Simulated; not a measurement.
# Sensitivity of the G0W0 gap of Zr2CO2 (MXene monolayer)

Aim: change settings of a G0W0 run on Zr2CO2 (MXene monolayer) and see what moves.

Main program and level: unnamed code; G0W0 on PBE, plane waves, PAW; PAW set soft_1.

## Step 1: The structure

The cell holds 5 atoms: 1 C, 2 Zr and 2 O. Its edges and angles: a = 3.292 Å, b = 3.292 Å, c = 32.500 Å, α = 90.0°, β = 90.0°, γ = 120.0°. Vacuum lies along c.

The structure was relaxed with PBE-D3(BJ). The runs that relaxed it are not among those shown. The Coulomb interaction is cut off across the vacuum.

## Step 2: The base run: 6×6×1 mesh, 244 empty bands, screening to 50 eV, PAW set soft_1 files

G0W0 replaces the xc potential by the self-energy, built once from these orbitals. Only a window of levels is corrected, while the sums run over the empty bands that the input names. This step takes PAW set soft_1 files.

Contents of input.yaml:

```yaml
crystal:
  lattice:
    - [3.2917519878, 0.0, 0.0]
    - [-1.6458759939, 2.8507408444, 0.0]
    - [0.0, 0.0, 32.5]
  atoms:
    - { symbol: C, position: [0.0, 0.0, 0.5] }
    - { symbol: Zr, position: [0.3333333333, 0.6666666667, 0.5429105821] }
    - { symbol: Zr, position: [0.6666666667, 0.3333333333, 0.4570894179] }
    - { symbol: O, position: [0.6666666667, 0.3333333333, 0.5713393751] }
    - { symbol: O, position: [0.3333333333, 0.6666666667, 0.4286606249] }
  periodic: [true, true, false]
kpoints:
  mp_grid: { grid: [6, 6, 1] }
hamiltonian:
  xc: pbe
  pseudopotentials: { kind: paw, paw: { folder: soft_1 } }
scf:
  occupations: { method: fixed }
  convergence: { dr2_threshold: 1.0e-10 }
gw:
  n_empty_bands: 244
  ecut_chi: 50.0
  qp_bands: [v2, c2]
  qp_kpoints: band_edges
  screening: { model: contour_deformation }
```

Run with:

```
dft run input.yaml --threads 4 --pin off --max-ram 17510MiB --backend cpu --events-out ev --progress --plain --runs-dir out
```

Numbers of over 12 decimals in the logs are rounded to 6 here.

Log:

```text
Engine: dft, aarch64-unknown-linux-gnu
Pseudopotentials: kind: paw
Pseudopotential: C, paw, valence charge 4, recommended cutoff 420 eV (normal), soft_1/C.paw
Pseudopotential: Zr, paw, valence charge 12, recommended cutoff 420 eV (normal), soft_1/Zr.paw
Pseudopotential: O, paw, valence charge 6, recommended cutoff 420 eV (normal), soft_1/O.paw
Functional definition: PBE
  parameter kappa = 0.804
  parameter beta = 0.066725
  exchange = pbe_x(kappa = kappa, mu = beta*pi^2/3)
  correlation = pbe_c(beta = beta)
Crystal: 5 atoms, lattice volume = 304.978 Å³
Basis set: ecut = 420 eV, 6073 PW (Γ)
Bands: 25, of which v1, the nominal top of the filled ones, is band 20 counted from 1 (19 counted from 0)
Symmetry: 12 space group operations
Space group: P-3m1 (ITA 164), of the structure as read, at distance tolerance 6.7e-5 Å
k-points: 7 of 36
Non-local potential: C, projectors of the file, l = 0: 2, l = 1: 2, l = 2: 1
Non-local potential: Zr, projectors of the file, l = 0: 3, l = 1: 2, l = 2: 2, l = 3: 1
Non-local potential: O, projectors of the file, l = 0: 2, l = 1: 2, l = 2: 1
PAW form: soft (Blöchl's): semilocal exchange-correlation on the pseudo side does not see the compensation charge
PAW one-centre angular grid: C, 110 points (default); XC on 64 Gauss nodes
PAW one-centre angular grid: Zr, 590 points (default); XC on 64 Gauss nodes
PAW one-centre angular grid: O, 110 points (default); XC on 64 Gauss nodes
Initial density: superposition of atomic densities (neutral atoms: chi_scale 0, normalization atom)
Initial wavefunctions: pseudopotential atomic-orbital guess
Functional: x = pbe(κ = 0.804, μ = 0.219515), c = pbe(β = 0.066725)
SCF iter   1: F=—  HF=-9766.247344 eV  |F-HF|=—  |Δ(HF+E_count)|=         —  Δρ=7.99e-2  dr2=2.51e1  ethr=3.10e-3  ⟨swp⟩=7.7  Hψ=1070  notcnv=0  defer=18
preconditioner: auto → Resta (q_TF=auto, 1.945 Å⁻¹)  ε∞=1.5  [insulator: Δε(μ)=3.093 eV  Ē_g=17.386 eV  n_scr=20 (ndim 8)  ℏωp=12.8 eV  f_vac=0.744  ε∞_Penn≈1.5  vacuum switching on, ρ_ref=2.2e-2 e/Å³]
SCF iter   2: F=—  HF=-9761.422285 eV  |F-HF|=—  |Δ(HF+E_count)|=    4.83e0  Δρ=5.59e-2  dr2=8.02e0  ethr=3.10e-3  ⟨swp⟩=5.3  Hψ=624  notcnv=0  defer=17
SCF iter   3: F=—  HF=-9759.749854 eV  |F-HF|=—  |Δ(HF+E_count)|=    1.67e0  Δρ=1.25e-2  dr2=4.66e-1  ethr=3.10e-3  ⟨swp⟩=4.1  Hψ=521  notcnv=0  defer=18
SCF iter   4: F=—  HF=-9759.750639 eV  |F-HF|=—  |Δ(HF+E_count)|=   7.86e-4  Δρ=1.02e-2  dr2=4.19e-1  ethr=1.16e-3  ⟨swp⟩=2.9  Hψ=325  notcnv=0  defer=19
SCF iter   5: F=—  HF=-9759.688541 eV  |F-HF|=—  |Δ(HF+E_count)|=   6.21e-2  Δρ=2.25e-3  dr2=1.47e-2  ethr=1.05e-3  ⟨swp⟩=2.9  Hψ=310  notcnv=0  defer=20
[...]
E_band       = -883.822737
  E_kinetic    = 1057.155530
  E_local      = -96467.473337  (includes V_loc(G=0)·N_el)
  E_nonlocal   = 272.588644
  E_hartree    = 47572.427579
  E_xc         = -502.682449
  E_vxc        = -610.199799  (∫ρ·V_xc dr)
  E_paw        = -6351.314378  (= ΣΔE_a)
  E_vpaw       = -280.750767  (= ΣTr[D̂ρ^β])
  E_aug_tail   = 0.001509  (compensation charges beyond the density's cutoff)
  E_ewald      = 44659.608509
  E_smearing   = -0.000000  (= −TS)
  E_closure    = -0.000000  (closes the sum)
  Σ components = -9759.688394   (vs F -9759.688394, Δ=0.00e0)
--- Band table (eV; the first three rows and the last of 7) ---
  k-point 0: bands = [... 16 lower, -9.5323, -6.5507, -5.3564, -5.3564, -3.5005, -3.5005, -3.0776, -2.0809, ... 1 higher]
  k-point 1: bands = [... 16 lower, -9.1820, -6.8935, -6.2665, -6.0468, -3.8296, -2.6501, -2.5313, -1.7891, ... 1 higher]
  k-point 2: bands = [... 16 lower, -9.1202, -7.8483, -6.6981, -6.4426, -4.2349, -2.0634, -1.8076, -1.3144, ... 1 higher]
  k-point 6: bands = [... 16 lower, -9.0015, -7.6388, -7.6156, -7.6156, -3.1962, -2.2683, -2.2683, -1.4476, ... 1 higher]
--- G₀W₀: contour deformation, 7 samples at zero and on the imaginary axis and 2 off it, 36 q-points, 244 empty bands' worth ---
  eigenvalues of the whole cell's RPA ε∞ on this k-mesh (on a slab, of 1 + 4πα/V) = 1.1673, 3.7893, 3.7893; static W/v taken at q = 0 is 0.470076
  gw.qp_kpoints: band_edges: 5 of 7 stored k-points solved, in 1 pass; an edge of the gap read off the rows below is read off those points alone
    valence top: of the k-points left out ik 4 came nearest to being solved in a further pass, in band 20 (counted from 1, as in the quasiparticle table): it holds the edge there only if its correction is more favourable than any solved in that band by at least 1.135 eV; those differ by 0.232 eV
    conduction bottom: of the k-points left out ik 4 came nearest to being solved in a further pass, in band 21 (counted from 1, as in the quasiparticle table): it holds the edge there only if its correction is more favourable than any solved in that band by at least 0.727 eV; those differ by 0.187 eV
    ik  band        ε_KS         Σx   Σc(E_QP)       V_xc       Z   E_QP_lin       E_QP  E_QP is
     0    19     -5.3564   -18.7007     2.0021   -16.8506  0.7284    -5.2051    -5.2044  root
     0    20     -5.3564   -18.7007     2.0021   -16.8506  0.7284    -5.2051    -5.2044  root
     0    21     -3.5005   -11.0418    -4.6351   -16.7041  0.7369    -2.4224    -2.4733  root
     0    22     -3.5005   -11.0418    -4.6351   -16.7041  0.7369    -2.4224    -2.4733  root
     1    19     -6.2665   -20.0608     2.8993   -17.1291  0.7183    -6.2988    -6.2988  root
     1    20     -6.0468   -17.8784     1.7770   -16.1984  0.7257    -5.9500    -5.9497  root
     1    21     -3.8296   -11.2432    -4.1528   -16.3405  0.7385    -2.8444    -2.8852  root
     1    22     -2.6501   -11.4980    -4.8138   -17.3761  0.7216    -1.5233    -1.5858  root
[...]
6    19     -7.6156   -20.7173     3.3857   -17.2512  0.6967    -7.6962    -7.6960  root
     6    20     -7.6156   -20.7173     3.3857   -17.2512  0.6967    -7.6962    -7.6960  root
     6    21     -3.1962   -11.3950    -4.6519   -17.1034  0.7309    -2.0812    -2.1397  root
     6    22     -2.2683   -10.3472    -5.1603   -16.5343  0.7198    -1.1834    -1.2413  root
[key lines of the parts left out:]
SCF converged after 14 iterations
Free energy (F): -9759.688394 eV
Fermi energy:    -5.356355 eV
```

Wall time 43 s (4 threads of Arm Neoverse V1, shared host); peak memory 1.4 GiB; 2.7 min of CPU time.

In the SCF lines HF is the Harris–Foulkes energy and dr2 the Hartree energy of the density residual, in eV; the loop may stop once dr2 is under the threshold and the program's other checks hold. Hψ counts applications of the Hamiltonian.

This step gave:

```
bands summed                                 : 264
plane waves in the screening matrix          : 211
q-points in the mesh                         : 36
G0W0 gap on the mesh                         : 1.660 eV
k of the valence top                         : 0, 0, 0
k of the conduction bottom                   : 0, -0.5, 0
starting gap on the mesh                     : 0.9425 eV
Z at the valence top                         : 0.7284
Z at the conduction bottom                   : 0.7377
least direct G0W0 gap on the computed points : 2.731 eV
```

The gap on the mesh goes from 0.94 eV to 1.66 eV, a correction of +0.72 eV. Between the two edge states, bare exchange in place of the xc potential would open the gap by 6.03 eV, and correlation takes back 5.32 eV.

## Step 3: Variant: fewer bands

input.yaml, as its differences from that of step 2:

```diff
@@ -13,3 +13,3 @@
 kpoints:
-  mp_grid: { grid: [6, 6, 1] }
+  mp_grid: { grid: [3, 3, 1] }
 hamiltonian:
@@ -19,6 +19,5 @@
   occupations: { method: fixed }
-  convergence: { dr2_threshold: 1.0e-10 }
 gw:
-  n_empty_bands: 244
-  ecut_chi: 50.0
+  n_empty_bands: 230
+  ecut_chi: 100
   qp_bands: [v2, c2]
```

Log:

```text
[...]
Crystal: 5 atoms, lattice volume = 304.978 Å³
Basis set: ecut = 420 eV, 6073 PW (Γ)
Bands: 25, of which v1, the nominal top of the filled ones, is band 20 counted from 1 (19 counted from 0)
Symmetry: 12 space group operations
[...]
k-points: 3 of 9
[...]
SCF iter   1: F=—  HF=-9766.185020 eV  |F-HF|=—  |Δ(HF+E_count)|=         —  Δρ=8.02e-2  dr2=2.54e1  ethr=3.10e-3  ⟨swp⟩=7.7  Hψ=447  notcnv=0  defer=7
[...]
SCF iter  11: F=-9759.518785 eV  HF=-9759.518785 eV  |F-HF|=3.41e-9  |Δ(HF+E_count)|=   1.45e-7  Δρ=1.93e-6  dr2=8.07e-9  ethr=2.50e-10  ⟨swp⟩=16.3  Hψ=458  notcnv=0
SCF 1 converged in 11 iterations: F = -9759.518785 eV  dr2 = 8.07e-9
[...]
NSCF: frozen V_eff on 3 k-points
G₀W₀ screening: q 1/3
[... further progress lines ...]
[...]
SCF converged after 11 iterations
Free energy (F): -9759.518785 eV
[...]
Internal energy: -9759.518785 eV  (E = F + TS)
E sigma→0 (E₀):  -9759.518785 eV
Fermi energy:    -5.249194 eV
[...]
--- Band table (eV) ---
  k-point 0: bands = [... 16 lower, -9.5285, -6.4802, -5.2492, -5.2492, -3.4540, -3.4540, -3.0347, -2.0409, ... 1 higher]
  k-point 1: bands = [... 16 lower, -9.1163, -7.7780, -6.6201, -6.3384, -4.1970, -2.0261, -1.7603, -1.2633, ... 1 higher]
  k-point 2: bands = [... 16 lower, -8.9978, -7.5503, -7.5503, -7.5434, -3.1534, -2.2287, -2.2287, -1.4013, ... 1 higher]
[...]
0    19     -5.2492   -19.1524     2.5461   -16.8577  0.6980    -4.9999    -4.9978  root
     0    20     -5.2492   -19.1524     2.5461   -16.8577  0.6980    -4.9999    -4.9978  root
     0    21     -3.4540   -10.7152    -5.0731   -16.6982  0.7102    -2.4986    -2.5442  root
     0    22     -3.4540   -10.7152    -5.0731   -16.6982  0.7102    -2.4986    -2.5442  root
     1    19     -6.6201   -19.3667     2.8563   -16.6735  0.6936    -6.4580    -6.4570  root
     1    20     -6.3384   -18.4174     2.4655   -16.1122  0.6925    -6.1790    -6.1781  root
     1    21     -4.1970   -11.9719    -3.8525   -16.5621  0.7109    -3.4345    -3.4593  root
     1    22     -2.0261   -10.8282    -5.3014   -17.1137  0.6730    -1.0996    -1.0421  root
     2    19     -7.5503   -20.4595     3.4375   -17.1237  0.6837    -7.4497    -7.4486  root
     2    20     -7.5434   -17.9944     2.7281   -15.3417  0.6785    -7.4682    -7.4680  root
     2    21     -3.1534   -11.4080    -4.8068   -17.0955  0.7061    -2.2322    -2.2727  root
     2    22     -2.2287   -10.3216    -5.3132   -16.5277  0.7019    -1.2921    -1.3358  root
```

Wall time 20 s (4 threads); peak memory 1 GiB; 76 s of CPU time.

Against the base:

| setting | base | variant |
| --- | --- | --- |
| mesh | 6×6×1 | 3×3×1 |
| empty bands | 244 | 230 |
| screening cutoff (eV) | 50.0 | 100 |

| quantity | variant | base |
| --- | --- | --- |
| starting gap on the mesh | 1.052 | 0.943 |
| G0W0 gap on the mesh | 1.538 | 1.660 |
| least direct G0W0 gap on the computed points | 2.454 | 2.731 |
| Z at the valence top | 0.698 | 0.728 |
| Z at the conduction bottom | 0.711 | 0.738 |

## Step 4: What came out

```
base        : 1.66 eV, 43 s
fewer bands : 1.54 eV, 20 s
```

In words: Fewer bands: the gap moves by −0.12 eV and the time by a factor of 0.47; such settings are too crude to quote. The variant differs from the base in mesh, empty bands and screening cutoff together, so the change can't be laid to one of them. All runs here use a coarse mesh and modest cutoffs; they test settings and are not final values. The mesh in the plane is coarse for a sheet; gap and any exciton binding can still move on denser ones. The many-body steps are scalar-relativistic: spin-orbit coupling is not in them.

[Paths, hosts, dates, memory and timing lines, banners, echoed tables and standing remarks are left out of the program output.]

[Logs are printed without paths, hosts, clocks, repeated set-up lines and the standing remarks that a program may print on its own settings, such as how far it seeks lower states.]

[Runs of the session that timed out or met a known fault of the program may be left out.]

[Cells called generated may have been cut or substituted from an entry of the Crystallography Open Database or the Materials Project.]

[Hosts, paths, dates, database ids (printed as entryN), source tags and the programs' standing remarks are cut or masked in the printed files.]
